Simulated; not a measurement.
## Random alloy of the monoclinic HfO2 with Si on Hf sites line, x = 0.1562 (96 atoms): geometry optimisation

Wanted: the relaxed structure of random alloy of the monoclinic HfO2 with Si on Hf sites line, x = 0.1562 (96 atoms) and its electronic structure.

Calculated with an electronic-structure code; Kohn-Sham DFT, PBE, PAW (set soft_2), plane waves.

### 1. The structure

The cell holds 96 atoms: 27 Hf, 5 Si and 64 O. Cell: a = 10.168 Å, b = 10.267 Å, c = 10.524 Å, α = 90.0°, β = 99.6°, γ = 90.0°. It derives from HfO2 (monoclinic HfO2 with Si on Hf sites) and SiO2, repeated 2×2×2. Monoclinic HfO2 with Si on Hf sites: 96 atoms, 5 of 32 Hf sites given to Si at random, cell and internal coordinates interpolated linearly between the end members (Vegard's rule); not relaxed, displaced by a Gaussian of 0.02 Å. Lattice constants are starting values near those of PBE.

Limits known from the start: The host structure and its lattice constant were typed by rule, without a check against the phase diagram. Spin–orbit coupling is left out, which matters for the levels of the heavy elements.

### 2. Single point at the start

The forces at the start show how far the geometry lies from a minimum of this functional.

Contents of input.yaml:

```yaml
crystal:
  lattice:
    - [10.16774, 0.0, 0.0]
    - [0.0, 10.26665, 0.0]
    - [-1.75504, 0.0, 10.37644]
  atoms:
    - { symbol: Hf, position: [0.14077, 0.01866, 0.10298] }
    - { symbol: Si, position: [0.35937, 0.27154, 0.14156] }
    - { symbol: Hf, position: [0.36579, 0.47867, 0.39661] }
    - { symbol: Hf, position: [0.13657, 0.233, 0.35003] }
    - { symbol: O, position: [0.03674, 0.16525, 0.17569] }
    - { symbol: O, position: [0.46054, 0.41566, 0.07481] }
    - { symbol: O, position: [0.46272, 0.33514, 0.32438] }
    - { symbol: O, position: [0.03942, 0.08576, 0.42447] }
    - { symbol: O, position: [0.22623, 0.37767, 0.23976] }
    - { symbol: O, position: [0.27384, 0.12848, 0.01102] }
    - { symbol: O, position: [0.27391, 0.12023, 0.25868] }
    - { symbol: O, position: [0.22283, 0.36969, 0.48998] }
    - { symbol: Si, position: [0.1361, 0.02031, 0.6072] }
    - { symbol: Hf, position: [0.36341, 0.26948, 0.64429] }
    - { symbol: Hf, position: [0.3608, 0.48345, 0.8961] }
    - { symbol: Hf, position: [0.1372, 0.23052, 0.85805] }
    - { symbol: O, position: [0.03734, 0.1672, 0.67408] }
    - { symbol: O, position: [0.46219, 0.41377, 0.57583] }
    - { symbol: O, position: [0.46287, 0.33514, 0.82812] }
    - { symbol: O, position: [0.03913, 0.08456, 0.92521] }
    - { symbol: O, position: [0.22319, 0.38144, 0.74099] }
    - { symbol: O, position: [0.27489, 0.12995, 0.50985] }
    - { symbol: O, position: [0.27845, 0.12396, 0.76421] }
    - { symbol: O, position: [0.22159, 0.36819, 0.98903] }
    - { symbol: Hf, position: [0.13817, 0.52156, 0.10461] }
    - { symbol: Hf, position: [0.35855, 0.76925, 0.1476] }
    - { symbol: Hf, position: [0.36263, 0.98163, 0.39557] }
    - { symbol: Hf, position: [0.13749, 0.73051, 0.35479] }
    - { symbol: O, position: [0.03717, 0.66623, 0.17221] }
    - { symbol: O, position: [0.46412, 0.91624, 0.07868] }
    - { symbol: O, position: [0.46523, 0.83436, 0.32578] }
    - { symbol: O, position: [0.03577, 0.58482, 0.42365] }
    - { symbol: O, position: [0.22362, 0.87908, 0.2388] }
    - { symbol: O, position: [0.27728, 0.62813, 0.01236] }
    - { symbol: O, position: [0.27593, 0.62216, 0.25789] }
    - { symbol: O, position: [0.22452, 0.87244, 0.48816] }
    - { symbol: Hf, position: [0.13677, 0.51991, 0.60135] }
    - { symbol: Hf, position: [0.36258, 0.7715, 0.64434] }
    - { symbol: Hf, position: [0.36293, 0.97759, 0.89593] }
    - { symbol: Si, position: [0.13471, 0.73233, 0.85479] }
    - { symbol: O, position: [0.03738, 0.66449, 0.67596] }
    - { symbol: O, position: [0.46728, 0.91238, 0.57888] }
    - { symbol: O, position: [0.4658, 0.83466, 0.82419] }
    - { symbol: O, position: [0.0385, 0.58365, 0.92234] }
    - { symbol: O, position: [0.22234, 0.88007, 0.74153] }
    - { symbol: O, position: [0.27389, 0.63001, 0.50779] }
    - { symbol: O, position: [0.27702, 0.62109, 0.75964] }
    - { symbol: O, position: [0.22455, 0.87269, 0.99145] }
    - { symbol: Hf, position: [0.63882, 0.02012, 0.10415] }
    - { symbol: Hf, position: [0.86369, 0.2703, 0.14732] }
    - { symbol: Hf, position: [0.86199, 0.47541, 0.398] }
    - { symbol: Hf, position: [0.64202, 0.23101, 0.35381] }
    - { symbol: O, position: [0.53674, 0.16577, 0.17353] }
    - { symbol: O, position: [0.96046, 0.41499, 0.07458] }
    - { symbol: O, position: [0.96365, 0.33342, 0.32745] }
    - { symbol: O, position: [0.53673, 0.08592, 0.42391] }
    - { symbol: O, position: [0.72859, 0.37531, 0.23875] }
    - { symbol: O, position: [0.77719, 0.13393, 0.00952] }
    - { symbol: O, position: [0.77603, 0.12056, 0.26257] }
    - { symbol: O, position: [0.72383, 0.37232, 0.48938] }
    - { symbol: Hf, position: [0.63541, 0.02046, 0.60497] }
    - { symbol: Hf, position: [0.86459, 0.26963, 0.64481] }
    - { symbol: Hf, position: [0.86345, 0.48062, 0.89654] }
    - { symbol: Hf, position: [0.63773, 0.23241, 0.85471] }
    - { symbol: O, position: [0.54097, 0.16816, 0.67477] }
    - { symbol: O, position: [0.95994, 0.41717, 0.57731] }
    - { symbol: O, position: [0.96446, 0.33603, 0.82573] }
    - { symbol: O, position: [0.53927, 0.0829, 0.92727] }
    - { symbol: O, position: [0.72133, 0.37557, 0.73682] }
    - { symbol: O, position: [0.7744, 0.12682, 0.51377] }
    - { symbol: O, position: [0.77523, 0.11838, 0.76215] }
    - { symbol: O, position: [0.72364, 0.36859, 0.99169] }
    - { symbol: Hf, position: [0.63944, 0.519, 0.10671] }
    - { symbol: Hf, position: [0.86267, 0.773, 0.14697] }
    - { symbol: Hf, position: [0.86491, 0.98036, 0.39365] }
    - { symbol: Hf, position: [0.6425, 0.72909, 0.35362] }
    - { symbol: O, position: [0.5357, 0.6656, 0.17397] }
    - { symbol: O, position: [0.96399, 0.91729, 0.07995] }
    [... 12 atom lines left out ...]
    - { symbol: O, position: [0.9649, 0.83701, 0.82796] }
    - { symbol: O, position: [0.53845, 0.58229, 0.92183] }
    - { symbol: O, position: [0.72158, 0.8814, 0.73951] }
    - { symbol: O, position: [0.77811, 0.62748, 0.50916] }
    - { symbol: O, position: [0.77571, 0.6228, 0.76012] }
    - { symbol: O, position: [0.72497, 0.87103, 0.99034] }
kpoints:
  mp_grid: { grid: [2, 2, 2] }
hamiltonian:
  xc: pbe
scf:
  occupations: { method: fermi_dirac, width: 0.025 }
output:
  forces: true
```

The run is started by

```sh
dft run input.yaml --threads 5 --pin off --max-ram 81920MiB --backend cuda --events-out ev --progress --plain --runs-dir out
```

Numbers of over 12 decimals in the logs are rounded to 6 here.

The log of the run:

```text
Engine: dft, x86_64-unknown-linux-gnu
Pseudopotentials: kind: paw
Pseudopotential: Hf, paw, valence charge 26, recommended cutoff 420 eV (normal), Hf.paw
Pseudopotential: Si, paw, valence charge 4, recommended cutoff 420 eV (normal), Si.paw
Pseudopotential: O, paw, valence charge 6, recommended cutoff 420 eV (normal), O.paw
[... 5 lines on functional and potentials left out ...]
concurrent solve slots: 4 of 5 are kept, ahead of what memory takes: no pass of the eigensolver takes more rounds on 4
device memory: the entry about to start is reckoned to put 17.6 GiB on a device that reports 71.2 GiB free
GPU FFT provider: cuFFT
GPU libraries: cuBLAS 13.8.2, cuFFT 12.4.0, cuSOLVER 12.3.4
Crystal: 96 atoms, lattice volume = 1083.182 Å³
Basis set: ecut = 420 eV, 21183 PW (Γ), exchange–correlation on 144×144×144 points (8 copies of the dense FFT grid, shifted against one another)
Bands: 649, of which v1, the nominal top of the filled ones, is band 553 counted from 1 (552 counted from 0)
Symmetry: 1 space group operations
Space group: P1 (ITA 1), of the structure as read, at distance tolerance 1.0e-4 Å
k-points: 8
[... 7 lines on functional and potentials left out ...]
Initial density: superposition of atomic densities (neutral atoms: chi_scale 0, normalization atom), corrected by the library's trained network
Initial wavefunctions: pseudopotential atomic-orbital guess
GPU buffer pool allocated for 373248 grid points (all kernels)
GPU transforms: local potential and band sums: pruned to the plane-wave sphere, on 72×72×72
Functional: x = pbe(κ = 0.804, μ = 0.219515), c = pbe(β = 0.066725)
SCF iter   1: F=—  HF=-464111.874382 eV  |F-HF|=—  |Δ(HF+E_count)|=         —  Δρ=4.69e-3  dr2=3.48e-1  ethr=1.77e-3  ⟨swp⟩=6.0  Hψ=15937  notcnv=0  defer=654
preconditioner: auto → Resta (q_TF=auto, 2.738 Å⁻¹)  ε∞=5.5  [insulator: Δε(μ)=2.321 eV  Ē_g=17.272 eV  σ=0.025 eV  W_gap=1.00  n_scr=382 (ndim 8)  ℏωp=36.6 eV  f_vac=0.066  D(μ)=0.00/eV (n_scr^D=0)  ε∞_Penn≈5.5]
SCF iter   2: F=—  HF=-464111.821320 eV  |F-HF|=—  |Δ(HF+E_count)|=   5.31e-2  Δρ=2.43e-3  dr2=7.82e-2  ethr=3.14e-5  ⟨swp⟩=2.0  Hψ=9472  notcnv=0  defer=728
SCF iter   3: F=—  HF=-464111.816815 eV  |F-HF|=—  |Δ(HF+E_count)|=   4.51e-3  Δρ=1.06e-3  dr2=1.64e-2  ethr=7.07e-6  ⟨swp⟩=2.0  Hψ=8049  notcnv=0  defer=664
automatic band count: iteration 3 solves 641 bands in place of 649: the levels show a gap, and the empty bands left out lie too high to hold charge; the band table lists the bands solved (type scf.n_extra_bands for more)
SCF iter   4: F=—  HF=-464111.818850 eV  |F-HF|=—  |Δ(HF+E_count)|=   2.03e-3  Δρ=3.14e-4  dr2=1.19e-3  ethr=1.48e-6  ⟨swp⟩=2.0  Hψ=8063  notcnv=0  defer=664
SCF iter   5: F=—  HF=-464111.808711 eV  |F-HF|=—  |Δ(HF+E_count)|=   1.01e-2  Δρ=1.86e-4  dr2=3.38e-4  ethr=1.07e-7  ⟨swp⟩=2.0  Hψ=8024  notcnv=0  defer=664
SCF iter   6: F=—  HF=-464111.808601 eV  |F-HF|=—  |Δ(HF+E_count)|=   1.10e-4  Δρ=5.29e-5  dr2=2.73e-5  ethr=3.06e-8  ⟨swp⟩=2.0  Hψ=8872  notcnv=0  defer=664
SCF iter   7: F=—  HF=-464111.816426 eV  |F-HF|=—  |Δ(HF+E_count)|=   7.82e-3  Δρ=2.61e-5  dr2=6.89e-6  ethr=2.47e-9  ⟨swp⟩=2.0  Hψ=8888  notcnv=0  defer=664
SCF iter   8: F=—  HF=-464111.816428 eV  |F-HF|=—  |Δ(HF+E_count)|=   1.84e-6  Δρ=1.16e-5  dr2=1.46e-6  ethr=6.23e-10  ⟨swp⟩=2.0  Hψ=8024  notcnv=0  defer=664
SCF iter   9: F=—  HF=-464111.816428 eV  |F-HF|=—  |Δ(HF+E_count)|=   3.13e-7  Δρ=4.40e-6  dr2=2.25e-7  ethr=1.32e-10  ⟨swp⟩=2.0  Hψ=8872  notcnv=0  defer=664
SCF iter  10: F=-464111.816428 eV  HF=-464111.816428 eV  |F-HF|=1.62e-8  |Δ(HF+E_count)|=   4.43e-8  Δρ=2.47e-6  dr2=6.38e-8  ethr=9.04e-12  ⟨swp⟩=4.0  Hψ=17833  notcnv=0
SCF 1 converged in 10 iterations: F = -464111.816428 eV  dr2 = 6.38e-8
  greatest PAW one-centre occupation: 0.999 electrons in one spin orbital (limit 2), on the Hf atom at site 3 (counted from 0), in its partial waves of l = 0
SCF converged after 10 iterations
Free energy (F): -464111.816428 eV
Harris-Foulkes:  -464111.816428 eV  (|F-HF|=1.62e-8)
Internal energy: -464111.816428 eV  (E = F + TS)
E sigma→0 (E₀):  -464111.816428 eV
Fermi energy:    14.234386 eV
--- Per-component energies (eV) ---
  E_band       = -388.479703
  E_kinetic    = 22841.023304
  E_local      = -183502.525400  (includes V_loc(G=0)·N_el)
  E_nonlocal   = -30376.202359
  E_hartree    = 83985.596975
  E_xc         = -13109.305107
  E_vxc        = -13463.631541  (∫ρ·V_xc dr)
  E_paw        = -199730.152835  (= ΣΔE_a)
  E_vpaw       = 36141.488131  (= ΣTr[D̂ρ^β])
  E_aug_tail   = 0.158365  (compensation charges beyond the density's cutoff)
  E_ewald      = -144220.409372
  E_smearing   = -0.000000  (= −TS)
  E_closure    = 0.000000  (closes the sum)
  Σ components = -464111.816428   (vs F -464111.816428, Δ=0.00e0)
--- Forces (eV/Å), atoms counted from 1 ---
  atom   1  Hf    -0.58110356     0.62334960     0.76641299
  atom   2  Si     1.75611905     0.55064811     1.10507484
  atom   3  Hf    -1.04187444     0.08912314    -0.64937359
  atom   4  Hf     0.95278507    -0.68044605     0.91751669
  atom   5  O     -0.44131923    -0.09714317    -0.56330962
  atom   6  O     -1.39466637    -2.13707386     1.50148604
  atom   7  O      0.17931755    -1.11250812    -1.60658813
  atom   8  O     -0.15577494    -1.10512388     1.58390498
  atom   9  O      0.79273254    -0.64653348    -1.29541590
  atom  10  O      1.19472441     1.69680539     1.40179448
  atom  11  O      1.16389443     0.89346470    -0.67662229
  atom  12  O      0.20912365     0.44974784    -0.10403530
  atom  13  Si    -1.82876252     0.70335653    -1.20815564
  atom  14  Hf    -0.93605243    -0.20690201     0.93069862
[...]
atom  95  O     -0.41460427    -0.59537663    -0.56669795
  atom  96  O      1.11566823     1.13082541    -0.96501922
  max |Σ_I F_I| component: 1.21e-4 eV/Å
```

It took 4.5 s on 1 × NVIDIA H100 80GB HBM3 with 5 threads of AMD EPYC 7R13 (Zen 3), shared host; peak memory 1.4 GiB.

Reading the cycles: dr2 is the Hartree energy of the density residual (eV), the measure of convergence; HF is the Harris–Foulkes estimate of the energy, which meets the free energy F at convergence.

That memory is the host's; the program planned up to 17.6 GiB on the GPU.

The run gave:

```yaml
free_energy: -464111.8164 eV
free_energy_per_atom: -4834.4981 eV/atom
scf_cycles: 10
r_m_s_force_component: 0.8961 eV/Å
longest_force: 3.579 eV/Å
fermi_energy: 14.23 eV
```

The r.m.s. force component of 0.90 eV/Å sets the starting point.

Length of the force by element:

```tsv
element	coordination	atoms	mean length of the force (eV/Å)	spread	least	most
Hf	all	27	0.959	0.377	0.160	1.84
O	all	64	1.39	0.957	0.103	3.58
Si	all	5	1.98	0.301	1.55	2.30
```

(Continued in part 2 of 4.)

[Logs are printed without paths, hosts, clocks, repeated set-up lines and the standing remarks that a program may print on its own settings, such as how far it seeks lower states.]

[Hosts, paths, dates, database ids (printed as entryN), source tags and the programs' standing remarks are cut or masked in the printed files.]
